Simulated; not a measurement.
# Levels of theory for the phonons of ReS (built on the sites of a database entry of MnS)

Which level is worth its cost for the vibrations of ReS (built on the sites of a database entry of MnS)?

Program: an electronic-structure code. Level of theory: DFT PBEsol, scalar-relativistic, plane waves, PAW, in the first sound run; inputs show where later runs differ. Results are calculated unless marked as measured.

The structure was built from a prototype and need not be the compound's stable phase.

## (1) The structure

The structure is cubic, space group F-43m (No. 216). Conventional cell: a = 5.875 Å, b = 5.875 Å, c = 5.875 Å, α = 90.00°, β = 90.00°, γ = 90.00°. Nearest to Re lie 4 S at 2.54 Å. Nearest to S lie 4 Re at 2.54 Å. Farther neighbours and most contacts between anions are not listed.

## (2) Rough relaxation

A rough relaxation comes first, because large forces or stress need no tight tolerances yet.

File input.yaml:

```yaml
crystal:
  lattice:
    - [0.0, 2.93757, 2.93757]
    - [2.93757, 0.0, 2.93757]
    - [2.93757, 2.93757, 0.0]
  atoms:
    - { symbol: Re, position: [0.0, 0.0, 0.0] }
    - { symbol: S, position: [0.25, 0.25, 0.25] }
kpoints:
  mp_grid: { grid: [6, 6, 6] }
hamiltonian:
  xc: pbesol
scf:
  occupations: { method: gaussian, width: 0.1 }
output:
  forces: true
  stress: true
  eigenvalues: true
relax:
  adjacent_minimum: "off"
  f_tol: 0.05
  max_steps: 80
  cell: { stress_tol: 0.5 }
```

Command:

```
dft run input.yaml --threads 8 --pin off --max-ram 14336MiB --backend cpu --events-out ev --progress --plain --runs-dir out
```

Numbers of over 12 decimals in the logs are rounded to 6 here.

What it wrote:

```text
The last accepted step is kept in <dir> (removed where the run ends without a failure and the disk answers)
Engine: dft, aarch64-unknown-linux-gnu
Pseudopotentials: kind: paw
Pseudopotential: Re, paw, valence charge 15, recommended cutoff 420 eV (normal), Re.paw
Pseudopotential: S, paw, valence charge 6, recommended cutoff 420 eV (normal), S.paw
Functional definition: PBEsol
  exchange = pbesol_x
[...]
--- Relaxed structure (5 steps of the walk, 5 accepted, 1 SCFs on fresh bases) ---
  F+E_penalty+E_count = -11621.60918397 eV   max|allowed force component| = 1.388e-17 eV/Å   (the final SCF, on the basis selected at the relaxed cell)
  cell:  # Å, volume = 34.8022 Å³
    - [0, 2.591347, 2.591347]
    - [2.591347, 0, 2.591347]
    - [2.591347, 2.591347, 0]
  atoms:
    - { symbol: Re, position: [0, 0, 0] }
    - { symbol: S, position: [0.250000, 0.250000, 0.250000] }
[key lines of the parts left out:]
SCF converged after 6 iterations
Free energy (F): -11621.609184 eV
Fermi energy:    14.009679 eV
P = ⅓ Tr σ = -0.1752 GPa (-1.752 kbar)
```

The job ended after 1.9 s (8 threads of Arm Neoverse V1, shared host; peak memory 0.37 GiB; 9.6 s of CPU time).

This run has no spin polarisation although its electron count is odd.

Step by step:

| step | energy less that of the first step (eV) | largest force component (eV/Å) | pressure (GPa) | volume (Å³) |
| --- | --- | --- | --- | --- |
| 1 | 0.0000 | 0.0000 | -29.98 | 50.70 |
| 2 | -1.2647 | 0.0000 | -26.09 | 43.64 |
| 3 | -2.0684 | 0.0000 | -11.56 | 37.27 |
| 4 | -2.1296 | 0.0000 | 8.67 | 33.40 |
| 5 | -2.1650 | 0.0000 | -0.14 | 34.80 |
| 6* | -2.1623 | 0.0000 | -0.18 | 34.80 |

Relaxation steps marked * repeat the geometry before them on a plane-wave basis chosen anew for their cell, so energy and pressure can jump there.

The run keeps the 24 symmetry operations that it works with, so distortions that break them were not tested.

| conventional cell, symmetrised | before | after | change |
| --- | --- | --- | --- |
| a (Å) | 5.875 | 5.183 | -11.8 % |
| b (Å) | 5.875 | 5.183 | -11.8 % |
| c (Å) | 5.875 | 5.183 | -11.8 % |
| volume (Å³/atom) | 25.35 | 17.40 | -31.4 % |

Final coordinates:

```xyz
2
Lattice="0.0000 2.5913 2.5913 2.5913 0.0000 2.5913 2.5913 2.5913 0.0000" Properties=species:S:1:pos:R:3 pbc="T T T"
Re    0.0000    0.0000    0.0000
S     1.2957    1.2957    1.2957
```

This step gave:

* pressure: -0.1752 GPa
* volume per atom: 17.40 Å³
* gap on the k-mesh: 0 eV

In this step the volume went from 25.35 to 17.40 Å³/atom.

## (3) Bringing the structure to rest

Harmonic phonons are second derivatives at a point where the forces vanish, and they are wanted at zero stress, so atoms and cell are relaxed first.

File input.yaml:

```yaml
crystal:
  lattice:
    - [0.0, 2.5913473037, 2.5913473037]
    - [2.5913473037, 0.0, 2.5913473037]
    - [2.5913473037, 2.5913473037, 0.0]
  atoms:
    - { symbol: Re, position: [0.0, 0.0, 0.0] }
    - { symbol: S, position: [0.25, 0.25, 0.25] }
kpoints:
  mp_grid: { grid: [14, 14, 14] }
hamiltonian:
  xc: pbesol
scf:
  occupations: { method: gaussian, width: 0.1 }
output:
  forces: true
  stress: true
  eigenvalues: true
  write_density: true
  write_potential: true
  elf: true
  volumetric_format: npy
relax:
  adjacent_minimum: "off"
  f_tol: 0.005
  max_steps: 80
  cell: { stress_tol: 0.05 }
```

What it wrote:

```text
[...]
Crystal: 2 atoms, lattice volume = 34.802 Å³
Basis set: ecut = 420 eV, 701 PW (Γ), exchange–correlation on 50×50×50 points (8 copies of the dense FFT grid, shifted against one another)
Bands: 15, of which v1, the nominal top of the filled ones, is band 11 counted from 1 (10 counted from 0)
Symmetry: 24 space group operations
[...]
k-points: 104 of 2744 (time reversal used)
[...]
SCF iter   1: F=—  HF=-11621.564244 eV  |F-HF|=—  |Δ(HF+E_count)|=         —  Δρ=6.39e-3  dr2=6.36e-3  ethr=1.77e-3  ⟨swp⟩=5.1  Hψ=8753  notcnv=0
[...]
SCF iter   6: F=-11621.564808 eV  HF=-11621.564808 eV  |F-HF|=3.10e-8  |Δ(HF+E_count)|=   3.56e-8  Δρ=1.12e-5  dr2=4.63e-8  ethr=4.76e-10  ⟨swp⟩=10.1  Hψ=10717  notcnv=0
SCF 1 converged in 6 iterations: F = -11621.564808 eV  dr2 = 4.63e-8
[...]
relax step   1: F+E_penalty+E_count = -11621.56480831 eV  Δ(F+E_penalty+E_count) = +0.000e0 eV  max|allowed force component| = 1.850e-17 eV/Å  Δτ_max = 0.0000 Å  P = +0.166 GPa  Ω = 34.802 Å³  (6 SCF iters, dr2 threshold 1.00e-7 eV, accepted)
Crystal: 2 atoms, lattice volume = 34.835 Å³
[...]
SCF iter   3: F=-11621.564810 eV  HF=-11621.564810 eV  |F-HF|=1.76e-9  |Δ(HF+E_count)|=   2.76e-7  Δρ=7.79e-6  dr2=2.77e-8  ethr=3.28e-10  ⟨swp⟩=6.5  Hψ=9244  notcnv=0
SCF 2 converged in 3 iterations: F = -11621.564810 eV  dr2 = 2.77e-8
relax step   2: F+E_penalty+E_count = -11621.56481041 eV  Δ(F+E_penalty+E_count) = -2.095e-6 eV  max|allowed force component| = 3.701e-17 eV/Å  Δτ_max = 0.0000 Å  P = -0.015 GPa  Ω = 34.835 Å³  energy of the carried Pulay correction = -1.315e-5 eV  (3 SCF iters, dr2 threshold 6.89e-8 eV, accepted)
[...]
SCF iter   5: F=-11621.564817 eV  HF=-11621.564817 eV  |F-HF|=3.64e-12  |Δ(HF+E_count)|=  1.82e-12  Δρ=1.42e-7  dr2=1.01e-11  ethr=1.00e-12  ⟨swp⟩=4.4  Hψ=7085  notcnv=0
SCF 3 converged in 5 iterations: F = -11621.564817 eV  dr2 = 1.01e-11
relax step   3: F+E_penalty+E_count = -11621.56481652 eV  Δ(F+E_penalty+E_count) = -6.112e-6 eV  max|allowed force component| = 6.014e-17 eV/Å  Δτ_max = 0.0000 Å  P = -0.015 GPa  Ω = 34.835 Å³  stress off target by 1.55e-2 GPa  SCF on the basis re-selected at this cell (its energy is not comparable with the rows above)  (5 SCF iters)
basis re-selected at this cell: Δ(F+E_penalty+E_count) = -6.112e-6 eV, ΔP = -0.000 GPa vs the last step (what re-selecting the basis moved, of the pressure what is left beyond the Pulay correction that the steps carried, after the strain that the cell walked since its last selection, with what the two solves' SCF thresholds leave and, on support functions, any second-order correction that the steps lacked; it is no m [...]
SCF converged after 5 iterations
Free energy (F): -11621.564817 eV
[...]
Internal energy: -11621.551874 eV  (E = F + TS)
E sigma→0 (E₀):  -11621.558345 eV
Entropy (-TS):   -0.012942 eV (-6.471 meV/atom)
Fermi energy:    14.037461 eV
[...]
--- Stress (GPa, compression-positive) ---
       -0.015476       0.000000       0.000000
        0.000000      -0.015476       0.000000
        0.000000       0.000000      -0.015476
  P = ⅓ Tr σ = -0.0155 GPa (-0.155 kbar)
--- Band table (eV; the first three rows and the last of 104) ---
  k-point 0: bands = [... 7 lower, 7.6937, 12.8521, 12.8521, 15.3087, 18.9617, 18.9617, 18.9617, 22.3542]
  k-point 1: bands = [... 7 lower, 7.7255, 12.8205, 12.8205, 15.5237, 18.7280, 18.9826, 18.9826, 21.9833]
  k-point 2: bands = [... 7 lower, 7.8123, 12.7567, 12.7567, 16.0690, 18.0907, 18.9410, 18.9410, 21.2251]
  k-point 103: bands = [... 7 lower, 9.3221, 11.3427, 12.5985, 13.9976, 15.2524, 16.7678, 21.8752, 22.2032]
--- Relaxed structure (2 steps of the walk, 2 accepted, 1 SCFs on fresh bases) ---
[...]
cell:  # Å, volume = 34.8346 Å³
    - [0, 2.592152, 2.592152]
    - [2.592152, 0, 2.592152]
    - [2.592152, 2.592152, 0]
  atoms:
    - { symbol: Re, position: [0, 0, 0] }
    - { symbol: S, position: [0.25, 0.25, 0.25] }
```

Elapsed: 2.8 s, on 8 threads; peak memory 0.44 GiB.

Little changed from the start: no atom moved by 0.005 Å and no cell edge by 0.1 %.

Numbers from this step:

* pressure: -0.01548 GPa
* volume per atom: 17.42 Å³

ELF in the ac plane of a cell with a along [110], b along [-110] and c along [001] of the cube at fractional y = 0.000, with atoms of Re and S within 0.2 Å of it. It is the smooth field of the valence electrons, not physical close to the nuclei.

Ten even steps from '0' (0.02) to '9' (0.81), each cell a mean:
```
77457864677745786467
85599896478559989647
54795389545479538954
34882069633488206963
13686677421368667742
01378985200137898520
00145652000014565200
00012321000001232100
00011111000001111100
21111111122111111112
32111111233211111123
64111111256411111125
87312211588731221158
58523433775852343377
```
Columns run along a (7.3 Å), rows up along c (5.2 Å), edges of the conventional cell, whose origin can differ from the input's. Atoms in or near the plane, at fractional coordinates: Re at (0.50, 0.00), Re at (0.00, 0.00), S at (0.75, 0.75), S at (0.25, 0.75).

Valence density in the ac plane of a cell with a along [110], b along [-110] and c along [001] of the cube at fractional y = 0.000, with atoms of Re and S within 0.2 Å of it. It is the smooth field of the valence electrons, not physical close to the nuclei.

Values in e/Å³, 8 rows by 16 columns, each cell a mean:
```
5.4 2.5 0.8 0.7 0.7 0.7 1.6 4.6 5.4 2.5 0.8 0.7 0.7 0.7 1.6 4.6
0.8 0.6 1.0 1.0 0.7 1.1 0.7 0.7 0.8 0.6 1.0 1.0 0.7 1.1 0.7 0.7
0.1 0.2 0.6 0.9 0.8 0.8 0.3 0.1 0.1 0.2 0.6 0.9 0.8 0.8 0.3 0.1
0.0 0.1 0.2 0.4 0.5 0.3 0.1 0.1 0.0 0.1 0.2 0.4 0.5 0.3 0.1 0.1
0.0 0.1 0.1 0.1 0.1 0.1 0.1 0.1 0.0 0.1 0.1 0.1 0.1 0.1 0.1 0.1
0.2 0.1 0.1 0.1 0.1 0.1 0.1 0.2 0.2 0.1 0.1 0.1 0.1 0.1 0.1 0.2
1.5 0.6 0.2 0.1 0.1 0.1 0.4 1.2 1.5 0.6 0.2 0.1 0.1 0.1 0.4 1.2
6.3 3.2 0.5 0.2 0.2 0.3 1.8 5.6 6.3 3.2 0.5 0.2 0.2 0.3 1.8 5.6
```
Columns run along a (7.3 Å), rows up along c (5.2 Å), edges of the conventional cell, whose origin can differ from the input's. Atoms in or near the plane, at fractional coordinates: Re at (0.50, 0.00), Re at (0.00, 0.00), S at (0.75, 0.75), S at (0.25, 0.75).

Electrostatic potential energy in the ac plane of a cell with a along [110], b along [-110] and c along [001] of the cube at fractional y = 0.000, with atoms of Re and S within 0.2 Å of it. With pseudopotentials it is smooth inside the atoms' cores, unlike the true potential.

Values in eV, 8 rows by 16 columns, each cell a mean:
```
-47 -27   2   2   0   5 -13 -43 -47 -27   2   2   0   5 -13 -43
  1   6  -6 -23 -21 -16   6   3   1   6  -6 -23 -21 -16   6   3
 16  14  -1 -21 -22 -11  11  16  16  14  -1 -21 -22 -11  11  16
 18  17  14  10   8  13  16  18  18  17  14  10   8  13  16  18
 18  18  17  17  17  17  18  18  18  18  17  17  17  17  18  18
 15  16  17  18  18  17  17  16  15  16  17  18  18  17  17  16
-11   2  13  17  17  15   7  -7 -11   2  13  17  17  15   7  -7
-51 -33   3  15  15  10 -18 -49 -51 -33   3  15  15  10 -18 -49
```
Columns run along a (7.3 Å; values clipped at the 3rd and 97th percentile), rows up along c (5.2 Å), edges of the conventional cell, whose origin can differ from the input's. Atoms in or near the plane, at fractional coordinates: Re at (0.50, 0.00), Re at (0.00, 0.00), S at (0.75, 0.75), S at (0.25, 0.75).

In this step the volume went from 17.40 to 17.42 Å³/atom.

## (4) Relaxing to small forces for the phonons

Phonons need a cell at rest on their own settings, so the relaxation is repeated with tight tolerances on forces and stress, using the mesh and the filling of the phonon run that follows.

File input.yaml:

```yaml
crystal:
  lattice:
    - [0.0, 2.592151664, 2.592151664]
    - [2.592151664, 0.0, 2.592151664]
    - [2.592151664, 2.592151664, 0.0]
  atoms:
    - { symbol: Re, position: [0.0, 0.0, 0.0] }
    - { symbol: S, position: [0.25, 0.25, 0.25] }
kpoints:
  mp_grid: { grid: [16, 16, 16] }
hamiltonian:
  xc: pbesol
scf:
  occupations: { method: methfessel_paxton, width: 0.2 }
output:
  forces: true
  stress: true
  eigenvalues: true
relax:
  adjacent_minimum: "off"
  f_tol: 0.001
  max_steps: 60
  cell: { stress_tol: 0.01 }
```

What it wrote:

```text
[...]
Crystal: 2 atoms, lattice volume = 34.835 Å³
Basis set: ecut = 420 eV, 701 PW (Γ), exchange–correlation on 50×50×50 points (8 copies of the dense FFT grid, shifted against one another)
Bands: 15, of which v1, the nominal top of the filled ones, is band 11 counted from 1 (10 counted from 0)
Symmetry: 24 space group operations
[...]
k-points: 145 of 4096 (time reversal used)
[...]
k-point 144: bands = [... 7 lower, 9.3287, 11.3363, 12.5853, 14.0023, 15.2899, 16.8597, 21.8755, 22.1904]
--- Relaxed structure (2 steps of the walk, 2 accepted, 1 SCFs on fresh bases) ---
[...]
cell:  # Å, volume = 34.8250 Å³
    - [0, 2.591913, 2.591913]
    - [2.591913, 0, 2.591913]
    - [2.591913, 2.591913, 0]
  atoms:
    - { symbol: Re, position: [0, 0, 0] }
    - { symbol: S, position: [0.25, 0.25, 0.25] }
[key lines of the parts left out:]
SCF converged after 6 iterations
Free energy (F): -11621.561375 eV
Fermi energy:    14.042087 eV
P = ⅓ Tr σ = 0.0056 GPa (0.056 kbar)
```

It took 3.6 s on 8 threads; peak memory 0.47 GiB.

Little changed from the start: no atom moved by 0.005 Å and no cell edge by 0.1 %.

This step gave:

```yaml
pressure: 0.005554 GPa
volume_per_atom: 17.41 Å³
```

The forces vanish by symmetry and the pressure is 0.006 GPa, within the tolerances set. The cell now holds 17.41 Å³/atom.

[end of part 1 of 4]

[Logs are printed without paths, hosts, clocks, repeated set-up lines and the standing remarks that a program may print on its own settings, such as how far it seeks lower states.]

[Hosts, paths, dates, database ids (printed as entryN), source tags and the programs' standing remarks are cut or masked in the printed files.]
